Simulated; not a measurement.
Computed results, one entry a study.

### SrHfO3 (model cell, started as cubic perovskite with Hf in the octahedra): the cell at rest

It takes space group Pm-3m (No. 221, cubic). The conventional cell has a = 4.106 Å, b = 4.106 Å, c = 4.106 Å, α = 90.00°, β = 90.00°, γ = 90.00°. Nearest to Sr lie 12 O at 2.90 Å. Nearest to Hf lie 6 O at 2.05 Å. Nearest to O lie 2 Hf at 2.05 Å and 4 Sr at 2.90 Å. Farther neighbours and most contacts between anions are not listed.

```xyz
5
Lattice="4.1063 0.0000 0.0000 0.0000 4.1063 0.0000 0.0000 0.0000 4.1063" Properties=species:S:1:pos:R:3 pbc="T T T"
Sr    0.0000    0.0000    0.0000
Hf    2.0531    2.0531    2.0531
O     2.0531    2.0531    0.0000
O     2.0531    0.0000    2.0531
O     0.0000    2.0531    2.0531
```

```yaml
method: DFT PBEsol, scalar-relativistic, plane waves, PAW; PAW set soft_1
program: unnamed code
settings_of_one_run: cutoff 420 eV, 8×8×8 k-mesh, fixed occupations, PAW set soft 1
cost: 3 runs, 11 s in all on 8 threads of Intel Xeon at 2.70GHz, shared host (the runs of this entry)
notes: The structure was built from a prototype and need not be the compound’s stable phase. Spin-orbit coupling is left out, which can matter for the heavy elements here. The PAW files were made for PBE and serve the other functionals too. The starting cell was built on a prototype and not taken from a measurement, so the phase need not exist.
space_group_after_relaxation_within_0p01_a: Pm-3m
lattice_constant_a: 4.106 Å
lattice_constant_b: 4.106 Å
lattice_constant_c: 4.106 Å
volume_per_atom: 13.8 Å³
gap_on_the_k_mesh: 3.72 eV
```

The forces vanish by symmetry and the pressure is -0.006 GPa, within the tolerances set. The cell now holds 13.85 Å³/atom. The relaxation keeps the symmetry of its start, so it says nothing on stability against lower symmetry.

[Logs are printed without paths, hosts, clocks, repeated set-up lines and the standing remarks that a program may print on its own settings, such as how far it seeks lower states.]

[Hosts, paths, dates, database ids (printed as entryN), source tags and the programs' standing remarks are cut or masked in the printed files.]
